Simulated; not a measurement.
**Quasiparticle gap of PtSe2/PtSe2 (1T multilayer)**

Wanted: the gap of PtSe2/PtSe2 (1T multilayer) with a many-body correction, and the time that it takes.

Program: an electronic-structure code. Level of theory: LDA, then G0W0 on it, plane waves, PAW. Results are calculated unless marked as measured.

## (1) Starting point

The cell holds 6 atoms: 2 Pt and 4 Se. Its edges and angles: a = 3.750 Å, b = 3.750 Å, c = 43.900 Å, α = 90.0°, β = 90.0°, γ = 120.0°. Regions: layer 1 (PtSe2), 3 atoms (1 Pt and 2 Se); layer 2 (PtSe2), 3 atoms (1 Pt and 2 Se). Vacuum lies along c.

The start is a generated structure, not a measured one. Spin-orbit coupling is left out unless a step names it. The default PAW set here is soft_2. Its files were made with PBE. The Coulomb interaction is cut off across the vacuum.

## (2) Relaxation

The structure is relaxed first.

This step: DFT, LDA, plane waves, PAW.

Contents of input.yaml:

```yaml
crystal:
  lattice:
    - [3.75, 0.0, 0.0]
    - [-1.875, 3.2475952642, 0.0]
    - [0.0, 0.0, 43.9]
  atoms:
    - { symbol: Pt, position: [0.0, 0.0, 0.4348519362] }
    - { symbol: Se, position: [0.3333333333, 0.6666666667, 0.4646924829] }
    - { symbol: Se, position: [0.6666666667, 0.3333333333, 0.4050113895] }
    - { symbol: Pt, position: [0.0, 0.0, 0.5651480638] }
    - { symbol: Se, position: [0.3333333333, 0.6666666667, 0.5949886105] }
    - { symbol: Se, position: [0.6666666667, 0.3333333333, 0.5353075171] }
  periodic: [true, true, false]
kpoints:
  mp_grid: { grid: [6, 6, 1] }
hamiltonian:
  xc: lda
scf:
  occupations: { method: fermi_dirac, width: 0.02 }
relax:
  f_tol: 0.01
  max_steps: 100
  cell: {}
```

Launch:

```console
> dft run input.yaml --threads 3 --pin off --max-ram 92160MiB --backend cuda --events-out ev --progress --plain --runs-dir out --devices 1 --max-vram 13GiB
```

Numbers of over 12 decimals in the logs are rounded to 6 here.

Output:

```text
GPUs: using 1 of 1 available (devices: 1).
Engine: dft, x86_64-unknown-linux-gnu
Pseudopotentials: kind: paw
Pseudopotential: Pt, paw, valence charge 18, recommended cutoff 420 eV (normal), Pt.paw
Pseudopotential: Se, paw, valence charge 16, recommended cutoff 420 eV (normal), Se.paw
Functional definition: SPW92
  exchange = slater_x
  correlation = pw_c
device memory: the entry about to start is reckoned to put 4.8 GiB on a device that reports 41.0 GiB free (of which the cap on the GPU budget leaves the run 13.0 GiB)
GPU FFT provider: cuFFT
GPU libraries: cuBLAS 13.8.2, cuFFT 12.4.0, cuSOLVER 12.3.4
Crystal: 6 atoms, lattice volume = 534.635 Å³
Basis set: ecut = 420 eV, 10527 PW (Γ)
Bands: 60, of which v1, the nominal top of the filled ones, is band 50 counted from 1 (49 counted from 0)
Symmetry: 12 space group operations
Space group: P-3m1 (ITA 164), of the structure as read, at distance tolerance 8.1e-5 Å
k-points: 7 of 36
Non-local potential: Pt, projectors of the file, l = 0: 3, l = 1: 2, l = 2: 2, l = 3: 1
Non-local potential: Se, projectors of the file, l = 0: 2, l = 1: 2, l = 2: 3, l = 3: 1
PAW form: soft (Blöchl's): semilocal exchange-correlation on the pseudo side does not see the compensation charge
PAW frozen core: Pt, regenerated for the run's functional, and the local potential with it (the file was generated under x = pbe(κ = 0.804, μ = 0.219515), c = pbe(β = 0.066725))
PAW frozen core: Se, regenerated for the run's functional, and the local potential with it (the file was generated under x = pbe(κ = 0.804, μ = 0.219515), c = pbe(β = 0.066725))
PAW one-centre angular grid: Pt, 590 points (default); XC on 64 Gauss nodes
PAW one-centre angular grid: Se, 590 points (default); XC on 64 Gauss nodes
Initial density: superposition of atomic densities (neutral atoms: chi_scale 0, normalization atom), corrected by the library's trained network
Initial wavefunctions: pseudopotential atomic-orbital guess
GPU buffer pool allocated for 218700 grid points (all kernels)
GPU transforms: local potential and band sums: pruned to the plane-wave sphere, on 25×25×300
Functional: x = slater, c = lda
SCF iter   1: F=—  HF=-46025.028227 eV  |F-HF|=—  |Δ(HF+E_count)|=         —  Δρ=2.56e-3  dr2=2.61e-2  ethr=1.77e-3  ⟨swp⟩=13.9  Hψ=2252  notcnv=0
preconditioner: auto → Resta (q_TF=auto, 2.063 Å⁻¹)  ε∞=2.3  [insulator: Δε(μ)=1.018 eV  Ē_g=9.400 eV  σ=0.020 eV  W_gap=1.00  n_scr=94 (ndim 8)  ℏωp=10.7 eV  f_vac=0.734  D(μ)=0.00/eV (n_scr^D=0)  ε∞_Penn≈2.3  vacuum switching on, ρ_ref=6.4e-3 e/Å³]
SCF iter   2: F=—  HF=-46025.012852 eV  |F-HF|=—  |Δ(HF+E_count)|=   1.54e-2  Δρ=1.57e-3  dr2=4.91e-2  ethr=2.61e-5  ⟨swp⟩=4.1  Hψ=1097  notcnv=0  defer=38
SCF iter   3: F=—  HF=-46025.011440 eV  |F-HF|=—  |Δ(HF+E_count)|=   1.41e-3  Δρ=1.12e-3  dr2=3.36e-2  ethr=2.61e-5  ⟨swp⟩=3.4  Hψ=583  notcnv=0  defer=38
SCF iter   4: F=—  HF=-46025.009555 eV  |F-HF|=—  |Δ(HF+E_count)|=   1.88e-3  Δρ=6.41e-4  dr2=3.24e-3  ethr=2.61e-5  ⟨swp⟩=2.6  Hψ=510  notcnv=0  defer=38
SCF iter   5: F=—  HF=-46025.009250 eV  |F-HF|=—  |Δ(HF+E_count)|=   3.06e-4  Δρ=2.27e-4  dr2=3.38e-4  ethr=3.24e-6  ⟨swp⟩=2.1  Hψ=546  notcnv=0  defer=38
SCF iter   6: F=—  HF=-46025.008846 eV  |F-HF|=—  |Δ(HF+E_count)|=   4.04e-4  Δρ=4.15e-5  dr2=6.44e-6  ethr=3.38e-7  ⟨swp⟩=3.0  Hψ=597  notcnv=0  defer=38
SCF iter   7: F=—  HF=-46025.009144 eV  |F-HF|=—  |Δ(HF+E_count)|=   2.98e-4  Δρ=7.62e-6  dr2=3.37e-7  ethr=6.44e-9  ⟨swp⟩=3.3  Hψ=871  notcnv=0  defer=38
SCF iter   8: F=-46025.009144 eV  HF=-46025.009144 eV  |F-HF|=4.67e-9  |Δ(HF+E_count)|=   1.56e-7  Δρ=1.75e-6  dr2=2.44e-8  ethr=1.00e-10  ⟨swp⟩=6.9  Hψ=1773  notcnv=0
SCF 1 converged in 8 iterations: F = -46025.009144 eV  dr2 = 2.44e-8
  greatest PAW one-centre occupation: 1.000 electrons in one spin orbital (limit 2), on the Se atom at site 4 (counted from 0), in its partial waves of l = 2
relax step   1: F+E_penalty+E_count = -46025.00914442 eV  Δ(F+E_penalty+E_count) = +0.000e0 eV  max|allowed force component| = 6.776e-1 eV/Å  Δτ_max = 0.0000 Å  P = -7.351 N/m  Ω = 534.635 Å³  fix = [c, alpha, beta]  reactions: c -0.000 N/m  (8 SCF iters, dr2 threshold 1.00e-7 eV, accepted)
[... from here on, the SCF cycles and remarks between the steps are left out ...]
relax step   2: F+E_penalty+E_count = -46025.11785754 eV  Δ(F+E_penalty+E_count) = -1.087e-1 eV  max|allowed force component| = 6.976e-1 eV/Å  Δτ_max = 0.1923 Å  P = +3.934 N/m  Ω = 514.510 Å³  energy of the carried Pulay correction = +1.104e-3 eV  fix = [c, alpha, beta]  reactions: c +0.000 N/m  (9 SCF iters, dr2 threshold 6.00e-7 eV, accepted)
relax step   3: F+E_penalty+E_count = -46025.23341495 eV  Δ(F+E_penalty+E_count) = -1.156e-1 eV  max|allowed force component| = 1.619e-1 eV/Å  Δτ_max = 0.1916 Å  P = +0.429 N/m  Ω = 513.978 Å³  energy of the carried Pulay correction = +1.134e-3 eV  fix = [c, alpha, beta]  reactions: c +0.000 N/m  (8 SCF iters, dr2 threshold 6.00e-7 eV, accepted)
relax step   4: F+E_penalty+E_count = -46025.27647927 eV  Δ(F+E_penalty+E_count) = -4.306e-2 eV  max|allowed force component| = 2.128e-1 eV/Å  Δτ_max = 0.1968 Å  P = +0.627 N/m  Ω = 516.035 Å³  energy of the carried Pulay correction = +1.019e-3 eV  fix = [c, alpha, beta]  reactions: c +0.000 N/m  (9 SCF iters, dr2 threshold 6.00e-7 eV, accepted)
relax step   5: F+E_penalty+E_count = -46025.28588607 eV  Δ(F+E_penalty+E_count) = -9.407e-3 eV  max|allowed force component| = 8.132e-3 eV/Å  Δτ_max = 0.0216 Å  P = +0.127 N/m  Ω = 521.408 Å³  energy of the carried Pulay correction = +7.207e-4 eV  fix = [c, alpha, beta]  reactions: c +0.000 N/m  (7 SCF iters, dr2 threshold 6.00e-7 eV, accepted)
relax step   6: F+E_penalty+E_count = -46025.28590068 eV  Δ(F+E_penalty+E_count) = -1.461e-5 eV  max|allowed force component| = 2.271e-2 eV/Å  Δτ_max = 0.0285 Å  P = +0.003 N/m  Ω = 522.980 Å³  energy of the carried Pulay correction = +6.341e-4 eV  fix = [c, alpha, beta]  reactions: c +0.000 N/m  (9 SCF iters, dr2 threshold 1.20e-8 eV, accepted)
relax step   7: F+E_penalty+E_count = -46025.28618380 eV  Δ(F+E_penalty+E_count) = -2.831e-4 eV  max|allowed force component| = 4.696e-3 eV/Å  Δτ_max = 0.0108 Å  P = +0.001 N/m  Ω = 522.616 Å³  energy of the carried Pulay correction = +6.541e-4 eV  fix = [c, alpha, beta]  reactions: c +0.000 N/m  (8 SCF iters, dr2 threshold 3.22e-8 eV, accepted)
relax step   8: F+E_penalty+E_count = -46025.28549785 eV  Δ(F+E_penalty+E_count) = +6.860e-4 eV  max|allowed force component| = 4.692e-3 eV/Å  Δτ_max = 0.0000 Å  P = +0.003 N/m  Ω = 522.616 Å³  fix = [c, alpha, beta]  reactions: c +0.000 N/m  stress off target by 2.96e-3 N/m on what of the cell is left free  SCF on the basis re-selected at this cell (its energy is not comparable with the rows above)  (8 SCF iters)
basis re-selected at this cell: Δ(F+E_penalty+E_count) = +6.860e-4 eV, ΔP = +0.002 N/m vs the last step (what re-selecting the basis moved, of the pressure what is left beyond the Pulay correction that the steps carried, after the strain that the cell walked since its last selection, with what the two solves' SCF thresholds leave and, on support functions, any second-order correction that the steps lacked; it is no measure of the basis error at this ecutwfc). The dense FFT grid was sized anew with the basis: this SCF ran on 25×25×300 points, the steps before it on 27×27×300, so part of this shift can come from that change (see relax.cell in the input reference). [rest of the remark cut]
SCF converged after 8 iterations
Free energy (F): -46025.285498 eV
Harris-Foulkes:  -46025.285498 eV  (|F-HF|=4.00e-10)
Internal energy: -46025.285498 eV  (E = F + TS)
E sigma→0 (E₀):  -46025.285498 eV
Entropy (-TS):   -0.000000 eV (-0.000 meV/atom)
Fermi energy:    -4.930783 eV
--- Per-component energies (eV) ---
  E_band       = -3745.532726
  E_kinetic    = 1755.492050
  E_local      = -616708.017895  (includes V_loc(G=0)·N_el)
  E_nonlocal   = -1940.007928
  E_hartree    = 306945.444944
  E_xc         = -936.875693
  E_vxc        = -1001.741650  (∫ρ·V_xc dr)
  E_paw        = -25666.238631  (= ΣΔE_a)
  E_vpaw       = 257.855908  (= ΣTr[D̂ρ^β])
  E_aug_tail   = -0.002048  (compensation charges beyond the density's cutoff)
  E_ewald      = 290515.122515
  E_core_change = 9.797188  (= ΣΔE_core)
  E_smearing   = -0.000000  (= −TS)
  E_closure    = 0.000000  (closes the sum)
  Σ components = -46025.285498   (vs F -46025.285498, Δ=0.00e0)
--- Forces (eV/Å), atoms counted from 1 ---
  atom   1  Pt     0.00000000     0.00000000    -0.00469154
  atom   2  Se    -0.00000000     0.00000000     0.00138521
  atom   3  Se     0.00000000    -0.00000000     0.00065263
  atom   4  Pt     0.00000000    -0.00000000     0.00469154
  atom   5  Se    -0.00000000     0.00000000    -0.00065263
  atom   6  Se     0.00000000    -0.00000000    -0.00138521
  max |Σ_I F_I| component: 4.63e-18 eV/Å
--- 2D stress c σ (N/m, compression-positive) ---
        0.002963      -0.000000       0.000000
        0.000000       0.002963       0.000000
        0.000000       0.000000       0.000000
  P = ½ c Tr σ = 0.0030 N/m
--- Band table (eV; the first three rows and the last of 7) ---
  k-point 0: bands = [... 46 lower, -6.3818, -5.9795, -5.9795, -5.2288, -3.3240, -3.3240, -2.6765, -2.6765, ... 6 higher]
  k-point 1: bands = [... 46 lower, -6.4309, -6.1209, -6.0142, -5.3951, -4.1480, -3.7810, -3.7124, -2.9235, ... 6 higher]
  k-point 2: bands = [... 46 lower, -7.1798, -6.9898, -6.7792, -5.9649, -4.5411, -3.8056, -3.5275, -2.8940, ... 6 higher]
  k-point 6: bands = [... 46 lower, -7.3046, -7.3046, -6.8054, -6.8054, -4.6037, -4.6037, -3.2886, -3.2886, ... 6 higher]
  the weakly bound empty levels are not read free of the cell's end (no_gap_told)
--- Relaxed structure (7 steps of the walk, 7 accepted, 1 SCFs on fresh bases) ---
  F+E_penalty+E_count = -46025.28549785 eV   max|allowed force component| = 4.692e-3 eV/Å   (the final SCF, on the basis selected at the relaxed cell)
  cell:  # Å, volume = 522.6160 Å³
    - [3.707608, 0.0, 0]
    - [-1.853804, 3.210882, 0]
    - [0, 0, 43.9]
  atoms:
    - { symbol: Pt, position: [1.917412968948353e-17, 5.478322768423855e-18, 0.445803] }
    - { symbol: Se, position: [0.333333, 0.666667, 0.474505] }
    - { symbol: Se, position: [0.666667, 0.333333, 0.416469] }
    - { symbol: Pt, position: [-1.9174129689483533e-17, -5.478322768423855e-18, 0.554197] }
    - { symbol: Se, position: [0.333333, 0.666667, 0.583531] }
    - { symbol: Se, position: [0.666667, 0.333333, 0.525495] }
```

Elapsed: 35 s, on 1 × NVIDIA H100 80GB HBM3 (shared by 6 runs) with 3 threads of AMD EPYC 7R13 (Zen 3), shared host; peak memory 1 GiB; 62 s of CPU time.

Relaxation path:

```tsv
step	energy less that of the first step (eV)	largest force component (eV/Å)	volume (Å³)
1	0.0000	0.6776	534.64
2	-0.1087	0.6976	514.51
3	-0.2243	0.1619	513.98
4	-0.2673	0.2128	516.04
5	-0.2767	0.0081	521.41
6	-0.2768	0.0227	522.98
7	-0.2770	0.0047	522.62
8*	-0.2764	0.0047	522.62
```

Relaxation steps marked * repeat the geometry before them on a plane-wave basis chosen anew for their cell, so energy and pressure can jump there.

The run keeps the 12 symmetry operations that it works with, so distortions that break them were not tested.

```tsv
cell as run	before	after	change
a (Å)	3.750	3.708	-1.1 %
b (Å)	3.750	3.708	-1.1 %
```

The atoms that moved most (Å, along periodic axes as changes of fractional coordinates times the final cell, across vacuum about the mean position):

```tsv
atom	dx	dy	dz	length
Se5	0.000	0.000	-0.503	0.503
Se3	0.000	0.000	0.503	0.503
Pt1	0.000	0.000	0.481	0.481
Pt4	0.000	0.000	-0.481	0.481
Se6	0.000	0.000	-0.431	0.431
Se2	0.000	0.000	0.431	0.431
```

Final coordinates:

```xyz
6
Lattice="3.7076 0.0000 0.0000 -1.8538 3.2109 0.0000 0.0000 0.0000 43.9000" Properties=species:S:1:pos:R:3
Pt    0.0000    0.0000   19.5708
Se    0.0000    2.1406   20.8308
Se    1.8538    1.0703   18.2830
Pt    0.0000    0.0000   24.3292
Se    0.0000    2.1406   25.6170
Se    1.8538    1.0703   23.0692
```

The program's warnings for this run: band table not solved further.

## (3) The LDA band structure

Levels along a band path and on the mesh show where this functional puts the band edges.

The cell differs from the one that the last finished run ended in (c 43.900 → 37.900 Å).

Contents of input.yaml:

```yaml
crystal:
  lattice:
    - [3.707607627, 0.0, 0.0]
    - [-1.8538038135, 3.2108823923, 0.0]
    - [0.0, 0.0, 37.9]
  atoms:
    - { symbol: Pt, position: [0.0, 0.0, 0.4372229916] }
    - { symbol: Se, position: [0.3333333333, 0.6666666667, 0.4704686262] }
    - { symbol: Se, position: [0.6666666667, 0.3333333333, 0.4032455286] }
    - { symbol: Pt, position: [0.0, 0.0, 0.5627770084] }
    - { symbol: Se, position: [0.3333333333, 0.6666666667, 0.5967544714] }
    - { symbol: Se, position: [0.6666666667, 0.3333333333, 0.5295313738] }
  periodic: [true, true, false]
kpoints:
  mp_grid: { grid: [6, 6, 1] }
  band_path:
    path:
      - [0, 0, 0]
      - [0.5, 0, 0]
      - [0.3333333333333, 0.3333333333333, 0]
      - [0, 0, 0]
    npoints: 10
hamiltonian:
  xc: lda
scf:
  occupations: { method: fermi_dirac, width: 0.02 }
  n_extra_bands: 6
output:
  eigenvalues: true
  forces: true
  stress: true
  write_density: true
  write_potential: true
  elf: true
  volumetric_format: npy
```

Output:

```text
[...]
GPUs: using 1 of 1 available (devices: 1).
[...]
GPU FFT provider: cuFFT
GPU libraries: cuBLAS 13.8.2, cuFFT 12.4.0, cuSOLVER 12.3.4
Crystal: 6 atoms, lattice volume = 451.188 Å³
Basis set: ecut = 420 eV, 8827 PW (Γ)
Bands: 56, of which v1, the nominal top of the filled ones, is band 50 counted from 1 (49 counted from 0)
Symmetry: 12 space group operations
[...]
k-points: 7 of 36
[...]
GPU buffer pool allocated for 160000 grid points (all kernels)
[...]
SCF iter   1: F=—  HF=-46025.308550 eV  |F-HF|=—  |Δ(HF+E_count)|=         —  Δρ=3.03e-3  dr2=8.88e-2  ethr=1.77e-3  ⟨swp⟩=14.3  Hψ=2306  notcnv=0
[...]
SCF iter   8: F=-46025.285541 eV  HF=-46025.285541 eV  |F-HF|=1.18e-8  |Δ(HF+E_count)|=   1.91e-7  Δρ=2.94e-6  dr2=5.90e-8  ethr=1.00e-10  ⟨swp⟩=23.7  Hψ=4408  notcnv=0
SCF 1 converged in 8 iterations: F = -46025.285541 eV  dr2 = 5.90e-8
[...]
NSCF: frozen V_eff on 31 k-points
WARN: The output density's exchange-correlation potential varies sharply where the density is thin. Do not read a vacuum level from v_tot or v_xc, or from such a field of the output density. On a cell that repeats whose density bears no net charge and no dipole along the vacuum's axis use v_es (v_loc + v_h of the components); under efield.dipole_correction with no amplitude use v_es + v_field, which holds any externa [...]
SCF converged after 8 iterations
Free energy (F): -46025.285541 eV
[...]
Internal energy: -46025.285541 eV  (E = F + TS)
E sigma→0 (E₀):  -46025.285541 eV
Entropy (-TS):   -0.000000 eV (-0.000 meV/atom)
Fermi energy:    -4.930615 eV
[...]
--- Forces (eV/Å), atoms counted from 1 ---
  atom   1  Pt     0.00000000     0.00000000    -0.00465263
  atom   2  Se     0.00000000     0.00000000     0.00125371
  atom   3  Se    -0.00000000    -0.00000000     0.00078154
  atom   4  Pt     0.00000000    -0.00000000     0.00465263
  atom   5  Se    -0.00000000     0.00000000    -0.00078154
  atom   6  Se     0.00000000    -0.00000000    -0.00125371
  max |Σ_I F_I| component: 1.04e-17 eV/Å
--- 2D stress c σ (N/m, compression-positive) ---
        0.002860      -0.000000       0.000000
       -0.000000       0.002860       0.000000
        0.000000       0.000000       0.000000
  P = ½ c Tr σ = 0.0029 N/m
--- Band table (eV; the first three rows and the last of 7) ---
  k-point 0: bands = [... 46 lower, -6.3817, -5.9793, -5.9793, -5.2287, -3.3238, -3.3238, -2.6763, -2.6763, ... 2 higher]
  k-point 1: bands = [... 46 lower, -6.4308, -6.1208, -6.0140, -5.3949, -4.1478, -3.7808, -3.7122, -2.9234, ... 2 higher]
  k-point 2: bands = [... 46 lower, -7.1796, -6.9896, -6.7790, -5.9648, -4.5409, -3.8055, -3.5273, -2.8938, ... 2 higher]
  k-point 6: bands = [... 46 lower, -7.3044, -7.3044, -6.8052, -6.8052, -4.6035, -4.6035, -3.2884, -3.2884, ... 2 higher]
```

It took 16 s on 1 × NVIDIA H100 80GB HBM3 (shared by 6 runs) with 3 threads; peak memory 1 GiB.

Numbers from this step:

```
filled bands                    : 50
gap                             : 0.1466 eV
valence top at                  : k = (0.100, 0.000, 0.000)
conduction bottom at            : k = (0.250, 0.000, 0.000)
least direct gap                : 0.7458 eV
cell height                     : 37.9 Å
thickness between outer atoms   : 7.334 Å
ionisation potential (top face) : 4.945 eV
electron affinity (top face)    : 4.798 eV
```

Over mesh and path the gap is 0.147 eV, from k = (0.100, 0.000, 0.000) to k = (0.250, 0.000, 0.000). The least direct gap found is 0.746 eV, at k = (0.100, 0.100, 0.000). The program's warnings for this run: xc potential rough in thin density.

Electronic bands along the path, in eV, zero at the top of the highest nominally filled band:

```tsv
point	band 47	band 48	band 49	band 50	band 51	band 52	band 53	band 54
Γ	-1.44	-1.03	-1.03	-0.28	1.62	1.62	2.27	2.27
halfway	-1.81	-1.42	-1.33	-0.79	0.15	1.12	1.36	1.97
M	-3.07	-2.87	-2.83	-1.74	1.03	1.22	1.67	2.21
halfway	-2.75	-2.38	-2.04	-1.64	0.69	0.91	1.22	1.95
K	-2.36	-2.36	-1.86	-1.86	0.34	0.34	1.66	1.66
halfway	-1.69	-1.56	-1.50	-0.81	0.46	0.84	0.87	1.86
Γ	-1.44	-1.03	-1.03	-0.28	1.62	1.62	2.27	2.27
```

ELF in the ca plane at fractional y = 0.000, with atoms of Pt within 0.2 Å of it. It is the smooth field of the valence electrons, not physical close to the nuclei.

Ten even steps from '0' (0.00) to '9' (0.68), each cell a mean:
```
00000000000000000001347999743100134799975310
00000000000000000012344787443100134468754321
00000000000000001245664444455311356544445654
00000000000000013678886434677632578643367888
00000000000000024799986323688733688742368999
00000000000000024789986323688633688642368999
00000000000000012467775434576422467543457776
00000000000000000123444565444211244456544432
00000000000000000001346898643100134589864320
00000000000000000001358999853100135899985310
```
Columns run along c (16.0 Å, from fractional 0.21 to 0.63 of the cell), rows up along a (3.7 Å). Atoms in or near the plane, at fractional coordinates: Pt at (0.44, 0.00), Pt at (0.56, 0.00).

Electrostatic potential energy in the ca plane at fractional y = 0.000, with atoms of Pt within 0.2 Å of it. With pseudopotentials it is smooth inside the atoms' cores, unlike the true potential.

Ten even steps from '0' (-70 eV) to '9' (0 eV), each cell a mean:
```
99999999999999999999983000389999998400038999
99999999999999999999997323699999999732368999
99999999999999999999998877899999999887789999
99999999999999999999989999989999998999999999
99999999999999999999889999988999988899998899
99999999999999999999889999988999988999998899
99999999999999999999999888999999999988899999
99999999999999999999998645899999999864579999
99999999999999999999985101589999998510048999
99999999999999999999983000289999998300027999
```
Columns run along c (16.0 Å, from fractional 0.21 to 0.63 of the cell; values clipped at the 3rd and 97th percentile), rows up along a (3.7 Å). Atoms in or near the plane, at fractional coordinates: Pt at (0.44, 0.00), Pt at (0.56, 0.00).

[end of part 1 of 2]

[Paths, hosts, dates, memory and timing lines, banners, echoed tables and standing remarks are left out of the program output.]

[Logs are printed without paths, hosts, clocks, repeated set-up lines and the standing remarks that a program may print on its own settings, such as how far it seeks lower states.]

[Runs of the session that timed out or met a known fault of the program may be left out.]

[Cells called generated may have been cut or substituted from an entry of the Crystallography Open Database or the Materials Project.]

[Hosts, paths, dates, database ids (printed as entryN), source tags and the programs' standing remarks are cut or masked in the printed files.]
